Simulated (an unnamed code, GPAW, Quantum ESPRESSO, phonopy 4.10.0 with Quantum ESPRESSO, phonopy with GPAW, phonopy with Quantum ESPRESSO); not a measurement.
## NaBeBr3 (Pm-3m): converging finite-displacement phonons

Wanted: convergence of finite-displacement phonons of NaBeBr3 (Pm-3m).

Program: Quantum ESPRESSO 7.5. Level of theory: DFT LDA, plane waves, GBRV ultrasoft pseudopotentials (first level). Results are calculated unless marked as measured.

The structure was built from a prototype and need not be the compound's stable phase.

## Step 1: The starting structure

The structure is cubic, space group Pm-3m (No. 221). Conventional cell: a = 4.675 Å, b = 4.675 Å, c = 4.675 Å, α = 90.00°, β = 90.00°, γ = 90.00°. Nearest to Na lie 12 Br at 3.31 Å. Nearest to Be lie 6 Br at 2.34 Å. Nearest to Br lie 2 Be at 2.34 Å and 4 Na at 3.31 Å. Farther neighbours and most contacts between anions are not listed.

## Step 2: A probe with smearing

A cheap run with smearing and empty bands tells whether the crystal has a gap, which sets the smearing width and the k meshes later on.

This step: DFT PBEsol, scalar-relativistic, plane waves, PAW; PAW set soft_1 (unnamed code).

Contents of input.yaml:

```yaml
crystal:
  lattice:
    - [4.6754, 0.0, 0.0]
    - [0.0, 4.6754, 0.0]
    - [0.0, 0.0, 4.6754]
  atoms:
    - { symbol: Na, position: [0.0, 0.0, 0.0] }
    - { symbol: Be, position: [0.5, 0.5, 0.5] }
    - { symbol: Br, position: [0.5, 0.5, 0.0] }
    - { symbol: Br, position: [0.5, 0.0, 0.5] }
    - { symbol: Br, position: [0.0, 0.5, 0.5] }
kpoints:
  mp_grid: { grid: [4, 4, 4] }
hamiltonian:
  xc: pbesol
  pseudopotentials: { kind: paw, paw: { folder: soft_1 }, xc_functional: pbe }
scf:
  occupations: { method: gaussian, width: 0.1 }
output:
  forces: true
  stress: true
  eigenvalues: true
```

Run with:

```
dft run input.yaml --threads 4 --pin off --max-ram 9216MiB --backend cpu --events-out ev --progress --plain --runs-dir out
```

Numbers of over 12 decimals in the logs are rounded to 6 here.

Log:

```text
Engine: dft, x86_64-unknown-linux-gnu
Pseudopotentials: kind: paw
Pseudopotential: Na, paw, valence charge 9, recommended cutoff 420 eV (normal), soft_1/Na.paw
Pseudopotential: Be, paw, valence charge 2, recommended cutoff 420 eV (normal), soft_1/Be.paw
Pseudopotential: Br, paw, valence charge 7, recommended cutoff 420 eV (normal), soft_1/Br.paw
Functional definition: PBEsol
  exchange = pbesol_x
  correlation = pbesol_c
Crystal: 5 atoms, lattice volume = 102.201 Å³
Basis set: ecut = 420 eV, 2007 PW (Γ), exchange–correlation on 64×64×64 points (8 copies of the dense FFT grid, shifted against one another)
Bands: 21, of which v1, the nominal top of the filled ones, is band 16 counted from 1 (15 counted from 0)
Symmetry: 48 space group operations
Space group: Pm-3m (ITA 221), of the structure as read, at distance tolerance 4.7e-5 Å
k-points: 10 of 64
Non-local potential: Na, projectors of the file, l = 0: 3, l = 1: 2, l = 2: 1
[...]
--- Forces (eV/Å), atoms counted from 1 ---
  atom   1  Na    -0.00000000     0.00000000     0.00000000
  atom   2  Be     0.00000000    -0.00000000    -0.00000000
  atom   3  Br     0.00000000    -0.00000000     0.00000000
  atom   4  Br     0.00000000    -0.00000000     0.00000000
  atom   5  Br     0.00000000     0.00000000     0.00000000
  max |Σ_I F_I| component: 4.34e-30 eV/Å
--- Stress (GPa, compression-positive) ---
        6.542517      -0.000000       0.000000
       -0.000000       6.542517       0.000000
        0.000000      -0.000000       6.542517
  P = ⅓ Tr σ = 6.5425 GPa (65.425 kbar)
--- Band table (eV; the first three rows and the last of 10) ---
  k-point 0: bands = [... 12 lower, 3.6880, 4.2073, 4.2073, 4.2073, 6.1263, 8.6926, 11.4998, 11.4998, ... 1 higher]
  k-point 1: bands = [... 12 lower, 3.2860, 3.3964, 4.0503, 4.0503, 7.0347, 9.8501, 11.5976, 12.0021, ... 1 higher]
  k-point 2: bands = [... 12 lower, 2.7580, 3.1391, 4.0282, 4.0282, 9.3858, 9.3875, 11.0762, 12.4500, ... 1 higher]
  k-point 9: bands = [... 12 lower, 4.0353, 5.2020, 5.2020, 5.2020, 8.3084, 9.0588, 9.0588, 9.0588, ... 1 higher]
[key lines of the parts left out:]
SCF converged after 7 iterations
Free energy (F): -9779.919599 eV
Fermi energy:    5.671780 eV
```

Wall time 0.43 s (4 threads of Intel Xeon 6975P-C (Granite Rapids), shared host); peak memory 0.39 GiB; 1.1 s of CPU time.

Numbers from this step:

```yaml
pressure: 6.543 GPa
gap_on_the_k_mesh: 0.9244 eV
volume_per_atom: 20.44 Å³
```

A gap of 0.92 eV opens on this mesh, so the crystal is taken as an insulator; the start stands at 6.5 GPa.

## Step 3: The level's own cell, Quantum ESPRESSO LDA

A level has its own equilibrium cell, which is sought here; levels that aren't relaxed below take the first one's cell. Plane waves with GBRV ultrasoft potentials: the basis doesn't move with the atoms and converges with the cutoff.

This step: DFT LDA, plane waves, GBRV ultrasoft pseudopotentials (Quantum ESPRESSO 7.5).

Contents of relax.py:

```python
import os
import numpy as np
from ase.io import read, write
from ase.calculators.espresso import Espresso, EspressoProfile
from ase.constraints import FixSymmetry
from ase.optimize import BFGS
from ase.filters import FrechetCellFilter

def calculator(label):
    return Espresso(profile=EspressoProfile(command='mpirun -n 4 pw.x -nk 4', pseudo_dir=os.path.abspath('pseudo')), directory=label,
                    pseudopotentials={'Na': 'Na.upf', 'Be': 'Be.upf', 'Br': 'Br.upf'}, kpts=(6, 6, 6),
                    input_data=dict(ecutwfc=61.0, ecutrho=366.0, occupations='smearing', smearing='gaussian', degauss=0.002, conv_thr=1e-10,
                                    mixing_beta=0.7, electron_maxstep=200, tprnfor=True, tstress=True))

atoms = read('POSCAR')
atoms.set_constraint(FixSymmetry(atoms, symprec=1e-3))
atoms.calc = calculator('relax')
opt = BFGS(FrechetCellFilter(atoms), trajectory='relax.traj')
if not opt.run(fmax=0.002, steps=80):
    raise RuntimeError('relaxation not converged')
print('cell', atoms.cell.cellpar().round(4), 'volume per atom', round(atoms.get_volume() / len(atoms), 4))
```

Contents of POSCAR:

```
Na Be Br
 1.0000000000000000
     4.6753999999999998    0.0000000000000000    0.0000000000000000
     0.0000000000000000    4.6753999999999998    0.0000000000000000
     0.0000000000000000    0.0000000000000000    4.6753999999999998
 Na  Be  Br 
   1   1   3
Direct
  0.0000000000000000  0.0000000000000000  0.0000000000000000
  0.5000000000000000  0.5000000000000000  0.5000000000000000
  0.5000000000000000  0.5000000000000000  0.0000000000000000
  0.5000000000000000  0.0000000000000000  0.5000000000000000
  0.0000000000000000  0.5000000000000000  0.5000000000000000
```

Run with:

```
python relax.py
```

Log:

```text
[clock times left out]
Step          Energy          fmax
BFGS:    0    -3579.950990        0.594926
BFGS:    1    -3579.965735        0.557977
BFGS:    2    -3580.080783        0.048794
BFGS:    3    -3580.081933        0.004618
BFGS:    4    -3580.081950        0.000041
cell [ 4.8182  4.8182  4.8182 90.     90.     90.    ] volume per atom 22.371
```

Step by step:

| step | energy less that of the first step (eV) | volume (Å³) |
| --- | --- | --- |
| 1 | 0.0000 | 102.20 |
| 2 | -0.0147 | 102.72 |
| 3 | -0.1298 | 110.95 |
| 4 | -0.1309 | 111.77 |
| 5 | -0.1310 | 111.85 |

| conventional cell, symmetrised | before | after | change |
| --- | --- | --- | --- |
| a (Å) | 4.675 | 4.818 | +3.1 % |
| b (Å) | 4.675 | 4.818 | +3.1 % |
| c (Å) | 4.675 | 4.818 | +3.1 % |
| volume (Å³/atom) | 20.44 | 22.37 | +9.4 % |

The relaxed structure:

```cif
data_structure
_symmetry_space_group_name_H-M 'P 1'
_symmetry_Int_Tables_number 1
_cell_length_a 4.8182
_cell_length_b 4.8182
_cell_length_c 4.8182
_cell_angle_alpha 90.000
_cell_angle_beta 90.000
_cell_angle_gamma 90.000
_cell_volume 111.85
loop_
_atom_site_label
_atom_site_type_symbol
_atom_site_fract_x
_atom_site_fract_y
_atom_site_fract_z
_atom_site_occupancy
Na1 Na 0.00000 0.00000 0.00000 1
Be2 Be 0.50000 0.50000 0.50000 1
Br3 Br 0.50000 0.50000 0.00000 1
Br4 Br 0.50000 0.00000 0.50000 1
Br5 Br 0.00000 0.50000 0.50000 1
```

Worked out from the results:

```
volume per atom : 22.37 Å³
```

The cutoff is raised for this step, since the stress converges more slowly than the forces and a low one would shrink the cell.

## Step 4: Forces on displaced atoms, Quantum ESPRESSO LDA (own cell)

At the zone centre all cells move alike, so single atoms of the unit cell are moved, by 0.02 Å along the few directions that symmetry leaves unlike. A plane-wave run of another program serves as the yardstick of the series.

Contents of forces.py:

```python
import os
import numpy as np
from ase.io import read, write
from ase.calculators.espresso import Espresso, EspressoProfile
from glob import glob

def calculator(label):
    return Espresso(profile=EspressoProfile(command='mpirun -n 4 pw.x -nk 4', pseudo_dir=os.path.abspath('pseudo')), directory=label,
                    pseudopotentials={'Na': 'Na.upf', 'Be': 'Be.upf', 'Br': 'Br.upf'}, kpts=(6, 6, 6),
                    input_data=dict(ecutwfc=45.0, ecutrho=270.0, occupations='smearing', smearing='gaussian', degauss=0.002, conv_thr=1e-10,
                                    mixing_beta=0.7, electron_maxstep=200, tprnfor=True, tstress=False))

forces = []
for name in sorted(glob('POSCAR-*')):
    atoms = read(name, format='vasp')
    atoms.calc = calculator(name.replace('POSCAR', 'disp'))
    forces.append(atoms.get_forces())
    print(name, 'energy', round(atoms.get_potential_energy(), 6), 'eV  largest force', round(float(abs(forces[-1]).max()), 5), 'eV/A', flush=True)
np.save('forces.npy', np.array(forces))
```

Contents of POSCAR:

```
Na Be Br
 1.0000000000000000
     4.8182010000000002    0.0000000000000000    0.0000000000000000
     0.0000000000000000    4.8182010000000002    0.0000000000000000
     0.0000000000000000    0.0000000000000000    4.8182010000000002
 Na  Be  Br 
   1   1   3
Direct
  0.0000000000000000  0.0000000000000000  0.0000000000000000
  0.4999999999999999  0.4999999999999999  0.4999999999999999
  0.4999999999999999  0.4999999999999999  0.0000000000000000
  0.4999999999999999  0.0000000000000000  0.4999999999999999
  0.0000000000000000  0.4999999999999999  0.4999999999999999
```

Contents of displace.py:

```python
import phonopy
from phonopy.interface.calculator import read_crystal_structure, write_supercells_with_displacements

cell, info = read_crystal_structure('POSCAR', interface_mode='vasp')
ph = phonopy.Phonopy(cell, supercell_matrix=[1, 1, 1], primitive_matrix='P')
ph.generate_displacements(distance=0.02)
write_supercells_with_displacements('vasp', ph.supercell, ph.supercells_with_displacements)
ph.save('phonopy_disp.yaml')
print(len(ph.supercells_with_displacements), 'displaced supercells of', len(ph.supercell), 'atoms')
```

Run with:

```
python displace.py
python forces.py
```

Log:

```text
POSCAR-001 energy -3580.078538 eV  largest force 0.00428 eV/A
POSCAR-002 energy -3580.078985 eV  largest force 0.04459 eV/A
POSCAR-003 energy -3580.078089 eV  largest force 0.04107 eV/A
```

The largest force components lie between 0.0043 and 0.045 eV/Å; forces this small want a tight SCF. The forces are taken at 45 Ry, well under the cutoff of the relaxation, so they carry a larger basis error.

## Step 5: Force constants by phonopy, Quantum ESPRESSO LDA (own cell)

Forces over shifts give the constants, symmetry fills in the rest, and the drift of the forces is removed so that the acoustic modes vanish at Γ.

Contents of phonons.py:

```python
import numpy as np
import phonopy

ph = phonopy.load('phonopy_disp.yaml', produce_fc=False, is_nac=False)
f = np.load('forces.npy')
ph.forces = f - f.mean(axis=1, keepdims=True)
ph.produce_force_constants()
ph.symmetrize_force_constants()
ph.run_qpoints([[0, 0, 0]])
print('THz', np.round(ph.qpoints.frequencies[0], 3))
ph.set_irreps([0, 0, 0], degeneracy_tolerance=0.05)
ph.show_irreps()
```

Run with:

```
python phonons.py
```

Log:

```text
THz [-7.955 -7.955 -7.955 -1.58  -1.58  -1.58  -0.    -0.    -0.     1.023
  1.023  1.023  3.997  3.997  3.997]

-------------------------------
  Irreducible representations
-------------------------------
q-point: [0. 0. 0.]
Point group: m-3m
Point group at q-point: m-3m

Original rotation matrices:

     1         2         3         4         5         6
 --------  --------  --------  --------  --------  --------
  1  0  0  -1  0  0   0 -1  0   0  1  0  -1  0  0   1  0  0
  0  1  0   0 -1  0   1  0  0  -1  0  0   0 -1  0   0  1  0
  0  0  1   0  0 -1   0  0  1   0  0 -1   0  0  1   0  0 -1

     7         8         9        10        11        12
 --------  --------  --------  --------  --------  --------
  0  1  0   0 -1  0   1  0  0  -1  0  0   0 -1  0   0  1  0
 -1  0  0   1  0  0   0 -1  0   0  1  0  -1  0  0   1  0  0
  0  0  1   0  0 -1   0  0 -1   0  0  1   0  0 -1   0  0  1

    13        14        15        16        17        18
 --------  --------  --------  --------  --------  --------
 -1  0  0   1  0  0   0  1  0   0 -1  0   0  0  1   0  0 -1
  0  1  0   0 -1  0   1  0  0  -1  0  0   1  0  0  -1  0  0
  0  0 -1   0  0  1   0  0 -1   0  0  1   0  1  0   0 -1  0

    19        20        21        22        23        24
 --------  --------  --------  --------  --------  --------
  0  0  1   0  0 -1   0  0  1   0  0 -1   0  0  1   0  0 -1
  0 -1  0   0  1  0  -1  0  0   1  0  0   0  1  0   0 -1  0
  1  0  0  -1  0  0   0 -1  0   0  1  0  -1  0  0   1  0  0

    25        26        27        28        29        30
 --------  --------  --------  --------  --------  --------
  0  0 -1   0  0  1   0  0 -1   0  0  1   0  0 -1   0  0  1
  1  0  0  -1  0  0   0 -1  0   0  1  0  -1  0  0   1  0  0
  0 -1  0   0  1  0  -1  0  0   1  0  0   0  1  0   0 -1  0

    31        32        33        34        35        36
 --------  --------  --------  --------  --------  --------
  0  0 -1   0  0  1   0  1  0   0 -1  0   1  0  0  -1  0  0
[...]
37        38        39        40        41        42
 --------  --------  --------  --------  --------  --------
[...]
43        44        45        46        47        48
 --------  --------  --------  --------  --------  --------
[...]
Transformation matrix:

 1.000  0.000  0.000
 0.000  1.000  0.000
 0.000  0.000  1.000

Rotation matrices after transformation matrix:

     E         i        C4        S4       C4^2       sgh
 --------  --------  --------  --------  --------  --------
[...]
C4        S4       C4^2       sgh       C2        sgd
 --------  --------  --------  --------  --------  --------
[...]
C4^2       sgh       C2        sgd       C3        S6
 --------  --------  --------  --------  --------  --------
[...]
C2        sgd       C3        S6        C4        S4
 --------  --------  --------  --------  --------  --------
[...]
C3        S6        C2        sgd       C3        S6
 --------  --------  --------  --------  --------  --------
[...]
C4        S4        C3        S6        C4        S4
 --------  --------  --------  --------  --------  --------
[...]
0  1  0   0 -1  0   0  0  1   0  0 -1   0  0  1   0  0 -1
  1  0  0  -1  0  0   1  0  0  -1  0  0   0 -1  0   0  1  0

    C3        S6        C2        sgd       C3        S6
 --------  --------  --------  --------  --------  --------
  0 -1  0   0  1  0  -1  0  0   1  0  0   0 -1  0   0  1  0
  0  0  1   0  0 -1   0  0  1   0  0 -1   0  0 -1   0  0  1
 -1  0  0   1  0  0   0  1  0   0 -1  0   1  0  0  -1  0  0

    C2        sgd       C3        S6        C4        S4
 --------  --------  --------  --------  --------  --------
 -1  0  0   1  0  0   0  1  0   0 -1  0   1  0  0  -1  0  0
  0  0 -1   0  0  1   0  0 -1   0  0  1   0  0 -1   0  0  1
  0 -1  0   0  1  0  -1  0  0   1  0  0   0  1  0   0 -1  0

Character table:

  1 (  -7.955): T1u
    ( 3,   0.0) ( 3, 180.0) ( 1,   0.0) ( 1, 180.0) ( 1, 180.0) ( 1,   0.0)
    ( 1,   0.0) ( 1, 180.0) ( 1, 180.0) ( 1,   0.0) ( 1, 180.0) ( 1,   0.0)
    ( 1, 180.0) ( 1,   0.0) ( 1, 180.0) ( 1,   0.0) ( 0,   0.0) ( 0,   0.0)
    ( 1, 180.0) ( 1,   0.0) ( 0,   0.0) ( 0,   0.0) ( 1,   0.0) ( 1, 180.0)
    ( 0,   0.0) ( 0,   0.0) ( 1, 180.0) ( 1,   0.0) ( 0,   0.0) ( 0,   0.0)
    ( 1,   0.0) ( 1, 180.0) ( 0,   0.0) ( 0,   0.0) ( 1,   0.0) ( 1, 180.0)
    ( 0,   0.0) ( 0,   0.0) ( 1, 180.0) ( 1,   0.0) ( 0,   0.0) ( 0,   0.0)
    ( 1, 180.0) ( 1,   0.0) ( 0,   0.0) ( 0,   0.0) ( 1,   0.0) ( 1, 180.0)

  4 (  -1.580): T1u
    ( 3,   0.0) ( 3, 180.0) ( 1,   0.0) ( 1, 180.0) ( 1, 180.0) ( 1,   0.0)
    ( 1,   0.0) ( 1, 180.0) ( 1, 180.0) ( 1,   0.0) ( 1, 180.0) ( 1,   0.0)
    ( 1, 180.0) ( 1,   0.0) ( 1, 180.0) ( 1,   0.0) ( 0,   0.0) ( 0,   0.0)
    ( 1, 180.0) ( 1,   0.0) ( 0,   0.0) ( 0,   0.0) ( 1,   0.0) ( 1, 180.0)
    ( 0,   0.0) ( 0,   0.0) ( 1, 180.0) ( 1,   0.0) ( 0,   0.0) ( 0,   0.0)
    ( 1,   0.0) ( 1, 180.0) ( 0,   0.0) ( 0,   0.0) ( 1,   0.0) ( 1, 180.0)
    ( 0,   0.0) ( 0,   0.0) ( 1, 180.0) ( 1,   0.0) ( 0,   0.0) ( 0,   0.0)
    ( 1, 180.0) ( 1,   0.0) ( 0,   0.0) ( 0,   0.0) ( 1,   0.0) ( 1, 180.0)

  7 (  -0.000): T1u
[...]
10 (   1.023): T2u
[...]
13 (   3.997): T1u
    ( 3,   0.0) ( 3, 180.0) ( 1,   0.0) ( 1, 180.0) ( 1, 180.0) ( 1,   0.0)
    ( 1,   0.0) ( 1, 180.0) ( 1, 180.0) ( 1,   0.0) ( 1, 180.0) ( 1,   0.0)
    ( 1, 180.0) ( 1,   0.0) ( 1, 180.0) ( 1,   0.0) ( 0,   0.0) ( 0,   0.0)
    ( 1, 180.0) ( 1,   0.0) ( 0,   0.0) ( 0,   0.0) ( 1,   0.0) ( 1, 180.0)
    ( 0,   0.0) ( 0,   0.0) ( 1, 180.0) ( 1,   0.0) ( 0,   0.0) ( 0,   0.0)
    ( 1,   0.0) ( 1, 180.0) ( 0,   0.0) ( 0,   0.0) ( 1,   0.0) ( 1, 180.0)
    ( 0,   0.0) ( 0,   0.0) ( 1, 180.0) ( 1,   0.0) ( 0,   0.0) ( 0,   0.0)
    ( 1, 180.0) ( 1,   0.0) ( 0,   0.0) ( 0,   0.0) ( 1,   0.0) ( 1, 180.0)
```

Worked out from the results:

- highest optical zone-centre mode (no LO-TO term): 133.3 cm⁻¹
- lowest optical zone-centre mode: -265.3 cm⁻¹

No LO-TO term; unit eigenvectors of the mass-weighted matrix. Modes at Γ, with each element's share of the kinetic energy (negative means imaginary):

| mode | frequency (cm⁻¹) | symmetry | Na % | Be % | Br % |
| --- | --- | --- | --- | --- | --- |
| 1 | -265.3 | T1u | 0 | 96 | 4 |
| 2 | -265.3 | T1u | 0 | 96 | 4 |
| 3 | -265.3 | T1u | 0 | 96 | 4 |
| 4 | -52.7 | T1u | 91 | 1 | 8 |
| 5 | -52.7 | T1u | 91 | 1 | 8 |
| 6 | -52.7 | T1u | 91 | 1 | 8 |
| 7 | 0.0 | T1u | 8 | 3 | 88 |
| 8 | 0.0 | T1u | 8 | 3 | 88 |
| 9 | 0.0 | T1u | 8 | 3 | 88 |
| 10 | 34.1 | T2u | 0 | 0 | 100 |
| 11 | 34.1 | T2u | 0 | 0 | 100 |
| 12 | 34.1 | T2u | 0 | 0 | 100 |
| 13 | 133.3 | T1u | 0 | 0 | 99 |
| 14 | 133.3 | T1u | 0 | 0 | 99 |
| 15 | 133.3 | T1u | 0 | 0 | 99 |

Displacements in mode 2 (-265.3 cm⁻¹), the largest set to 1:
```
Na1  0.00  0.02  0.01
Be2  0.00  1.00  0.57
Br3  0.00 -0.03 -0.03
Br4  0.00 -0.06 -0.02
Br5  0.00 -0.03 -0.02
```

Displacements in mode 5 (-52.7 cm⁻¹), the largest set to 1:
```
Na1  0.00  0.22  1.00
Be2  0.00 -0.03 -0.13
Br3  0.00 -0.02 -0.06
Br4  0.00 -0.01 -0.10
Br5  0.00 -0.02 -0.10
```

The lowest optical mode at Γ is imaginary, 265i cm⁻¹.

## Step 6: Forces on displaced atoms, k mesh 8×8×8

Forces are sums over the zone, so the k mesh is scanned at a fixed cell. Atomic orbitals (sz(dzp)) on a grid make a smaller and less complete basis than plane waves.

This step: DFT LDA, scalar-relativistic, numerical atomic orbitals (sz(dzp)), GPAW PAW setups (GPAW 26.7.0).

Contents of forces.py:

```python
import os
import numpy as np
from ase.io import read, write
from gpaw import GPAW, FermiDirac
from glob import glob
from ase.parallel import parprint, world

def calculator(label):
    return GPAW(mode='lcao', basis='sz(dzp)', h=0.14, xc='LDA', kpts={'size': (8, 8, 8), 'gamma': True},
                occupations=FermiDirac(0.01), convergence={'density': 1e-7}, maxiter=200, txt=label + '.txt')

forces = []
for name in sorted(glob('POSCAR-*')):
    atoms = read(name, format='vasp')
    atoms.calc = calculator(name.replace('POSCAR', 'disp'))
    forces.append(atoms.get_forces())
    parprint(name, 'energy', round(atoms.get_potential_energy(), 6), 'eV  largest force', round(float(abs(forces[-1]).max()), 5), 'eV/A', flush=True)
if world.rank == 0:
    np.save('forces.npy', np.array(forces))
```

POSCAR is that of step 4.

displace.py is that of step 4.

Run with:

```
python displace.py
mpirun -n 4 gpaw python forces.py
```

Log:

```text
POSCAR-001 energy -10.872364 eV  largest force 0.00525 eV/A
POSCAR-002 energy -10.871582 eV  largest force 0.10547 eV/A
POSCAR-003 energy -10.871211 eV  largest force 0.15475 eV/A
```

The largest force components lie between 0.0053 and 0.15 eV/Å.

(Continued in part 2 of 3.)

[Host names and launcher messages were left out of these logs when they were recorded.]

[Logs are printed without paths, hosts, clocks, repeated set-up lines and the standing remarks that a program may print on its own settings, such as how far it seeks lower states.]

[Hosts, paths, dates, database ids (printed as entryN), source tags and the programs' standing remarks are cut or masked in the printed files.]
